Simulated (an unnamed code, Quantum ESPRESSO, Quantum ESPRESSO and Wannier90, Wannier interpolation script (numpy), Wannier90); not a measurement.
# free-standing square Rh monolayer, spacing 2.904 A: intrinsic Hall effects

Wanted: a Wannier model of free-standing square Rh monolayer, spacing 2.904 A with spin–orbit coupling, checked against the run, and its Hall response.

Main program and level: Quantum ESPRESSO and Wannier90; PBE, plane waves, spinors with spin–orbit coupling; Wannier interpolation.

### 1. The starting structure

The cell holds 1 atom: 1 Rh. Its edges and angles: a = 2.904 Å, b = 2.904 Å, c = 14.000 Å, α = 90.0°, β = 90.0°, γ = 90.0°. model lattice. Vacuum lies along c.

 

### 2. The state with spin–orbit coupling

Without spin–orbit coupling the anomalous Hall conductivity of a collinear magnet vanishes, so the run uses two-component states. It also sets the energy scale for the windows of the Wannier step. With the coupling on, the direction of the moments lowers the symmetry and decides which components may be finite.

Starting order: parallel moments, majority spin along (0.00, 0.00, 1.00).

scf.in

```
&control
  calculation = 'scf', prefix = 'w', outdir = './tmp', pseudo_dir = './pseudo'
/
&system
  ibrav = 0, nat = 1, ntyp = 1
  ecutwfc = 90
  occupations = 'smearing', smearing = 'fd', degauss = 0.003675
  nbnd = 29
  noncolin = .true., lspinorb = .true.
  starting_magnetization(1) = 0.088, angle1(1) = 0.0000, angle2(1) = 0.0000
/
&electrons
  conv_thr = 1e-09, mixing_beta = 0.2, mixing_mode = 'plain', electron_maxstep = 100
/
CELL_PARAMETERS angstrom
 2.90400000 0.00000000 0.00000000
 0.00000000 2.90400000 0.00000000
 0.00000000 0.00000000 14.00000000
ATOMIC_SPECIES
 Rh 1.0 Rh.upf
ATOMIC_POSITIONS crystal
 Rh 0.00000000 0.00000000 0.50000000
K_POINTS automatic
 7 7 1 0 0 0
```

On the command line:

```sh
OMP_NUM_THREADS=1 mpirun -n 2 pw.x -nk 2 -in scf.in > scf.out
```

What it wrote:

```text
[excerpt: banner, timings and solver notes left out]
Program PWSCF v.7.5 starts
     bravais-lattice index     =            0
     lattice parameter (alat)  =       5.4878  a.u.
     unit-cell volume          =     796.7423 (a.u.)^3
     number of atoms/cell      =            1
     number of atomic types    =            1
     number of electrons       =        17.00
     number of Kohn-Sham states=           29
     kinetic-energy cutoff     =      90.0000  Ry
     charge density cutoff     =     360.0000  Ry
     scf convergence threshold =      1.0E-09
     mixing beta               =       0.2000
     number of iterations used =            8  plain     mixing
     Exchange-correlation= PBE
                           (   1   4   3   4   0   0   0)
     Noncollinear calculation with spin-orbit
     celldm(1)=   5.487765  celldm(2)=   0.000000  celldm(3)=   0.000000
     celldm(4)=   0.000000  celldm(5)=   0.000000  celldm(6)=   0.000000
     crystal axes: (cart. coord. in units of alat)
               a(1) = (   1.000000   0.000000   0.000000 )
               a(2) = (   0.000000   1.000000   0.000000 )
               a(3) = (   0.000000   0.000000   4.820937 )
     reciprocal axes: (cart. coord. in units 2 pi/alat)
               b(1) = (  1.000000  0.000000  0.000000 )
               b(2) = (  0.000000  1.000000  0.000000 )
               b(3) = (  0.000000  0.000000  0.207429 )
     PseudoPot. # 1 for Rh read from file:
     ./pseudo/Rh.upf
     Pseudo is Norm-conserving + core correction, Zval = 17.0
     Generated using ONCVPSP code by D. R. Hamann
     atomic species   valence    mass     pseudopotential
     Rh               17.00     1.00000     Rh( 1.00)
     16 Sym. Ops., with inversion, found
   Cartesian axes
     site n.     atom                  positions (alat units)
         1        Rh     tau(   1) = (   0.0000000   0.0000000   2.4104683  )
     number of k points=    10  Fermi-Dirac smearing, width (Ry)=  0.0037
                       cart. coord. in units 2pi/alat
        k(    1) = (   0.0000000   0.0000000   0.0000000), wk =   0.0204082
        k(    2) = (   0.0000000   0.1428571   0.0000000), wk =   0.0816327
        k(    3) = (   0.0000000   0.2857143   0.0000000), wk =   0.0816327
        k(    4) = (   0.0000000   0.4285714   0.0000000), wk =   0.0816327
        k(    5) = (   0.1428571   0.1428571   0.0000000), wk =   0.0816327
        k(    6) = (   0.1428571   0.2857143   0.0000000), wk =   0.1632653
        k(    7) = (   0.1428571   0.4285714   0.0000000), wk =   0.1632653
        k(    8) = (   0.2857143   0.2857143   0.0000000), wk =   0.0816327
[... cut ...]
          k = 0.1429 0.4286 0.0000 ( 11501 PWs)   bands (ev):
   -80.2271 -79.0815 -50.5177 -50.1502 -46.9493 -46.4979 -45.9876 -45.7941
    -4.3456  -4.3446  -3.8108  -3.6417  -3.3307  -3.0435  -3.0356  -2.6685
    -1.9136  -1.8132  -0.0535   0.3433   3.3728   3.8654   4.0924   4.5143
     6.4314   6.4637   7.1374   7.3130   7.9896
          k = 0.2857 0.2857 0.0000 ( 11472 PWs)   bands (ev):
   -80.2260 -79.0804 -50.5206 -50.1518 -46.9554 -46.4963 -45.9894 -45.8055
    -4.2986  -3.9141  -3.6466  -3.4931  -3.2988  -3.2843  -2.7523  -2.6047
    -2.4198  -2.1567  -1.1739  -0.6364   3.6530   4.0473   5.7133   5.7478
     7.0692   7.1483   7.3028   7.3744   7.4922
          k = 0.2857 0.4286 0.0000 ( 11454 PWs)   bands (ev):
   -80.2216 -79.0758 -50.5366 -50.1610 -46.9829 -46.5070 -45.9909 -45.8333
    -4.6371  -4.1960  -3.6971  -3.5284  -3.4039  -3.0712  -2.6425  -2.4276
    -2.2763  -1.7143   1.0793   1.5043   4.2714   4.6995   5.3841   5.8068
     7.5019   7.5340   8.1830   8.4085   9.0521
          k = 0.4286 0.4286 0.0000 ( 11506 PWs)   bands (ev):
   -80.2172 -79.0712 -50.5521 -50.1699 -47.0098 -46.5158 -45.9928 -45.8626
    -5.1109  -4.1480  -4.1218  -3.9121  -3.2181  -2.8615  -2.8218  -1.7480
    -1.6700  -0.8872   2.7735   3.1300   4.7196   5.0257   7.1320   7.5813
     7.9142   8.5233   9.1720   9.2000   9.2484
     the Fermi energy is    -2.0512 ev
!    total energy              =    -234.35834241 Ry
     estimated scf accuracy    <          7.2E-10 Ry
     smearing contrib. (-TS)   =      -0.00132567 Ry
     internal energy E=F+TS    =    -234.35701673 Ry
     The total energy is F=E-TS. E is the sum of the following terms:
     one-electron contribution =    -510.49015193 Ry
     hartree contribution      =     253.24409130 Ry
     xc contribution           =     -37.57859051 Ry
     ewald contribution        =      60.46763441 Ry
     total magnetization       =     0.00    -0.00     1.66 Bohr mag/cell
     absolute magnetization    =     1.67 Bohr mag/cell
     convergence has been achieved in  15 iterations
     XML data file, charge density, pseudopotentials, collected wavefunctions
     Called by init_run:
     Called by electrons:
     Called by c_bands:
     Called by *egterg:
     Called by h_psi:
                                        0.00s GPU  (     316 calls)
     General routines
     Parallel routines
=------------------------------------------------------------------------------=
   JOB DONE.
=------------------------------------------------------------------------------=
=------------------------------------------------------------------------------=
   JOB DONE.
=------------------------------------------------------------------------------=
```

It took 63 s on 2 MPI ranks of Arm Neoverse V2, shared host; 2.1 min of CPU time.

Numbers from this step:

| Quantity | Value |
| --- | --- |
| Fermi energy | -2.051 eV |
| magnetization | 0, 0, 1.66 μB |
| absolute magnetization | 1.67 μB |

Spin moment in the sphere by atom:

```csv
atom,x (μB),y (μB),z (μB),size
Rh1,0.00,0.00,1.54,1.54
```

The run ends ferromagnetic, in the typed pattern.

### 3. Reference path

A path that lies mostly off the mesh serves as the test of the interpolation.

bands.in

```
&control
  calculation = 'bands', prefix = 'w', outdir = './tmp', pseudo_dir = './pseudo', verbosity = 'low'
/
&system
  ibrav = 0, nat = 1, ntyp = 1
  ecutwfc = 90
  occupations = 'smearing', smearing = 'fd', degauss = 0.003675
  nbnd = 29
  noncolin = .true., lspinorb = .true.
  starting_magnetization(1) = 0.088, angle1(1) = 0.0000, angle2(1) = 0.0000
/
&electrons
  conv_thr = 1e-09, mixing_beta = 0.2, mixing_mode = 'plain', electron_maxstep = 100, diago_full_acc = .true.
/
CELL_PARAMETERS angstrom
 2.90400000 0.00000000 0.00000000
 0.00000000 2.90400000 0.00000000
 0.00000000 0.00000000 14.00000000
ATOMIC_SPECIES
 Rh 1.0 Rh.upf
ATOMIC_POSITIONS crystal
 Rh 0.00000000 0.00000000 0.50000000
K_POINTS crystal_b
4
 0.00000000 0.00000000 0.00000000 10
 0.00000000 0.50000000 0.00000000 10
 0.50000000 0.50000000 0.00000000 10
 0.00000000 0.00000000 0.00000000 10
```

On the command line:

```sh
OMP_NUM_THREADS=1 mpirun -n 2 pw.x -nk 2 -in bands.in > bands.out
```

What it wrote:

```text
[excerpt: banner, timings and solver notes left out]
[banner, memory and clock lines left out]
     bravais-lattice index     =            0
     lattice parameter (alat)  =       5.4878  a.u.
     unit-cell volume          =     796.7423 (a.u.)^3
     number of atoms/cell      =            1
     number of atomic types    =            1
     number of electrons       =        17.00
     number of Kohn-Sham states=           29
     kinetic-energy cutoff     =      90.0000  Ry
     charge density cutoff     =     360.0000  Ry
     Exchange-correlation= PBE
[...]
-2.4653  -1.7894  -1.5917  -1.0844   0.1334   0.4615   2.9625   3.0020
     4.0965   4.1360   4.6225   4.7172   7.6208
          k = 0.0000 0.0000 0.0000 ( 11515 PWs)   bands (ev):
   -80.2416 -79.0966 -50.4623 -50.1190 -46.8537 -46.4581 -45.9817 -45.6983
    -5.5743  -5.1698  -5.0827  -4.4382  -3.6668  -3.0346  -2.7889  -2.5145
    -2.4136  -1.7094  -1.5226  -1.0261  -0.0270   0.2714   2.8763   2.9160
     3.9984   4.0353   4.5393   4.6350   7.5212
     XML data file, pseudopotentials, collected wavefunctions
                                        0.00s GPU  (     999 calls)
                                        0.00s GPU  (     999 calls)
```

Run time: 1.8 min. Hardware: 2 MPI ranks; 3.6 min of CPU time.

### 4. Non-self-consistent run

This interface needs every point of a uniform mesh, without symmetry, and many empty states for the outer window.

nscf.in

```
&control
  calculation = 'nscf', prefix = 'w', outdir = './tmp', pseudo_dir = './pseudo', verbosity = 'low'
/
&system
  ibrav = 0, nat = 1, ntyp = 1
  ecutwfc = 90
  occupations = 'smearing', smearing = 'fd', degauss = 0.003675
  nbnd = 89
  noncolin = .true., lspinorb = .true.
  starting_magnetization(1) = 0.088, angle1(1) = 0.0000, angle2(1) = 0.0000
  nosym = .true., noinv = .true.
/
&electrons
  conv_thr = 1e-09, mixing_beta = 0.2, mixing_mode = 'plain', electron_maxstep = 100, diago_full_acc = .true.
/
CELL_PARAMETERS angstrom
 2.90400000 0.00000000 0.00000000
 0.00000000 2.90400000 0.00000000
 0.00000000 0.00000000 14.00000000
ATOMIC_SPECIES
 Rh 1.0 Rh.upf
ATOMIC_POSITIONS crystal
 Rh 0.00000000 0.00000000 0.50000000
K_POINTS crystal
25
 0.0000000000 0.0000000000 0.0000000000 0.04000000
 0.0000000000 0.2000000000 0.0000000000 0.04000000
 0.0000000000 0.4000000000 0.0000000000 0.04000000
 ... (the rest of the uniform mesh)
```

On the command line:

```sh
OMP_NUM_THREADS=1 mpirun -n 2 pw.x -nk 2 -in nscf.in > nscf.out
```

What it wrote:

```text
[excerpt: banner, timings and solver notes left out]
[banner, memory and clock lines left out]
     bravais-lattice index     =            0
     lattice parameter (alat)  =       5.4878  a.u.
     unit-cell volume          =     796.7423 (a.u.)^3
     number of atoms/cell      =            1
     number of atomic types    =            1
     number of electrons       =        17.00
     number of Kohn-Sham states=           89
     kinetic-energy cutoff     =      90.0000  Ry
     charge density cutoff     =     360.0000  Ry
[...]
19.2882  19.5268  19.6876  19.7747  19.7779  19.8607  19.8632  19.9404
    20.7866  20.8457  20.9488  21.1341  21.7169  21.8326  22.3330  22.4639
    22.6720  22.7261  24.1208  24.2898  24.3787  24.5368  25.0968  25.2880
    25.3202  25.3533  25.4077  25.5090  26.1035  26.2090  26.3008  26.3218
    26.5685
     the Fermi energy is    -2.0023 ev
     (compare with:    -2.0512 eV, computed in scf)
     XML data file, pseudopotentials, collected wavefunctions
                                        0.00s GPU  (     799 calls)
                                        0.00s GPU  (     799 calls)
```

Run time: 6.5 min. Hardware: 2 MPI ranks.

### 5. The interface to Wannier90

Overlaps between neighbouring points give spreads and the position operator; the spin matrices serve the spin current.

pw2wan.in

```
&inputpp
  outdir = './tmp', prefix = 'w', seedname = 'w'
  write_mmn = .true., write_amn = .true., write_spn = .true., spn_formatted = .true.
/
```

On the command line:

```sh
OMP_NUM_THREADS=1 mpirun -n 2 pw2wannier90.x -in pw2wan.in > pw2wannier90.out
```

What it wrote:

```text
[excerpt: banner, timings and solver notes left out]
[banner, memory and clock lines left out]
     Reading nscf_save data
     ./tmp/w.save/
     IMPORTANT: XC functional enforced from input :
     Exchange-correlation= PBE
                           (   1   4   3   4   0   0   0)
     Any further DFT definition will be discarded
     Please, verify this is what you really want
     Reading collected, re-writing distributed wavefunctions
      Spin CASE ( non-collinear )
  Wannier mode is: standalone
  -----------------
  *** Reading nnkp
  -----------------
[...]
0.000000    0.000000    2.410468  1  1  1    1.000000
[... cut ...]
  *** Compute  A projections
  Number of local k points =       25
  AMN calculated
  ---------------
  *** Compute  M
  ---------------
  Number of local k points =       25
  MMN calculated
  ------------------
  *** Compute  Spin
  ------------------
  Number of local k points =       25
  SPIN calculated
  *** Orbital terms are not computed
  *** SHC terms are not computed
  ----------------
  *** Write bands
  ----------------
  *** Plot info is not printed
  *** Parity info is not printed
  ------------
  *** Stop pp
  ------------
     Internal routines:
     Internal routines:
```

Run time: 50 s. Hardware: 2 MPI ranks; 1.7 min of CPU time.

### 6. Wannier90

The subspace is chosen for smoothness across the zone with the frozen states kept; with no localisation steps the functions are the projections of the trial orbitals on that subspace.

w.win

```
num_wann = 18
num_bands = 81
exclude_bands = 1-8
dis_win_max = 25.41
dis_froz_max = 0.95
dis_num_iter = 40
dis_conv_tol = 1e-7
dis_mix_ratio = 0.8
num_iter = 0
conv_tol = 1e-6
conv_window = 4
num_print_cycles = 50
guiding_centres = true
spinors = true
spn_formatted = true
write_u_matrices = true
begin projections
f=0.000000,0.000000,0.500000:s;p;d
end projections
begin unit_cell_cart
ang
 2.90400000 0.00000000 0.00000000
 0.00000000 2.90400000 0.00000000
 0.00000000 0.00000000 14.00000000
end unit_cell_cart
begin atoms_frac
Rh 0.00000000 0.00000000 0.50000000
end atoms_frac
mp_grid = 5 5 1
begin kpoints
 0.0000000000 0.0000000000 0.0000000000
 0.0000000000 0.2000000000 0.0000000000
 0.0000000000 0.4000000000 0.0000000000
 ... (the rest of the uniform mesh)
end kpoints
```

On the command line:

```sh
OMP_NUM_THREADS=1 mpirun -n 2 wannier90.x w > wannier90.out
```

What it wrote:

```text
[excerpt: banners, tables of k-points and intermediate centres left out]
                                    SYSTEM
                                    ------
                              Lattice Vectors (Ang)
                    a_1     2.904000   0.000000   0.000000
                    a_2     0.000000   2.904000   0.000000
                    a_3     0.000000   0.000000  14.000000
                   Unit Cell Volume:     118.06502  (Ang^3)
                        Reciprocal-Space Vectors (Ang^-1)
                    b_1     2.163631   0.000000   0.000000
                    b_2     0.000000   2.163631   0.000000
                    b_3     0.000000   0.000000   0.448799
 *----------------------------------------------------------------------------*
 |   Site       Fractional Coordinate          Cartesian Coordinate (Ang)     |
 +----------------------------------------------------------------------------+
 | rh   1   0.00000   0.00000   0.50000   |    0.00000   0.00000   7.00000    |
 *----------------------------------------------------------------------------*
                                ------------
                                K-POINT GRID
                                ------------
[... cut ...]
 Final State
  WF centre and spread    1  ( -0.000000, -0.000000,  7.000000 )     2.24307363
  WF centre and spread    2  ( -0.000000, -0.000000,  7.000000 )     2.29024348
  WF centre and spread    3  (  0.000000, -0.000000,  7.000000 )     2.57255608
  WF centre and spread    4  (  0.000000,  0.000000,  7.000000 )     2.67404336
  WF centre and spread    5  (  0.000000,  0.000000,  7.000000 )     2.57321839
  WF centre and spread    6  ( -0.000000,  0.000000,  7.000000 )     2.62938555
  WF centre and spread    7  (  0.000000, -0.000000,  7.000000 )     2.57321839
  WF centre and spread    8  (  0.000000, -0.000000,  7.000000 )     2.62938556
  WF centre and spread    9  ( -0.000000, -0.000000,  7.000000 )     0.80989235
  WF centre and spread   10  ( -0.000000, -0.000000,  7.000000 )     0.85411401
  WF centre and spread   11  (  0.000000, -0.000000,  7.000000 )     0.83112798
  WF centre and spread   12  (  0.000000, -0.000000,  7.000000 )     0.87284580
  WF centre and spread   13  ( -0.000000, -0.000000,  7.000000 )     0.83112798
  WF centre and spread   14  (  0.000000, -0.000000,  7.000000 )     0.87284580
  WF centre and spread   15  ( -0.000000, -0.000000,  7.000000 )     0.74390588
  WF centre and spread   16  ( -0.000000, -0.000000,  7.000000 )     0.75439267
  WF centre and spread   17  ( -0.000000,  0.000000,  7.000000 )     0.80186002
  WF centre and spread   18  (  0.000000,  0.000000,  7.000000 )     0.84061163
  Sum of centres and spreads (  0.000000, -0.000000,126.000000 )    28.39784857
         Spreads (Ang^2)       Omega I      =    17.411432476
        ================       Omega D      =     0.000428682
                               Omega OD     =    10.985987411
    Final Spread (Ang^2)       Omega Total  =    28.397848570
 Writing checkpoint file w.chk... done
 *---------------------------------------------------------------------------*
 |                               PLOTTING                                    |
 *---------------------------------------------------------------------------*
 *===========================================================================*
 *===========================================================================*
 All done: wannier90 exiting
```

Wannier90's subspace iteration was stopped at its cap, which is common practice; the check of the interpolation is the first test of the model.

Numbers from this step:

| Property | Result |
| --- | --- |
| gauge-invariant spread | 17.41 Å² |
| diagonal spread | 4.29e-4 Å² |
| off-diagonal spread | 10.99 Å² |
| total spread | 28.40 Å² |

(Part 1 of 3 ends here.)

[Logs and program files are shortened in this print: banners, set-up blocks, solver, clock and traceback lines can be left out without a mark of their own.]

[Logs are printed without paths, hosts, clocks, repeated set-up lines and the standing remarks that a program may print on its own settings, such as how far it seeks lower states.]

[Hosts, paths, dates, database ids (printed as entryN), source tags and the programs' standing remarks are cut or masked in the printed files.]

[Where a cell is said to come from a database of computed structures, the database is the Materials Project.]

[Lattice constants of own cells that a recipe calls measured were typed without a cited source.]
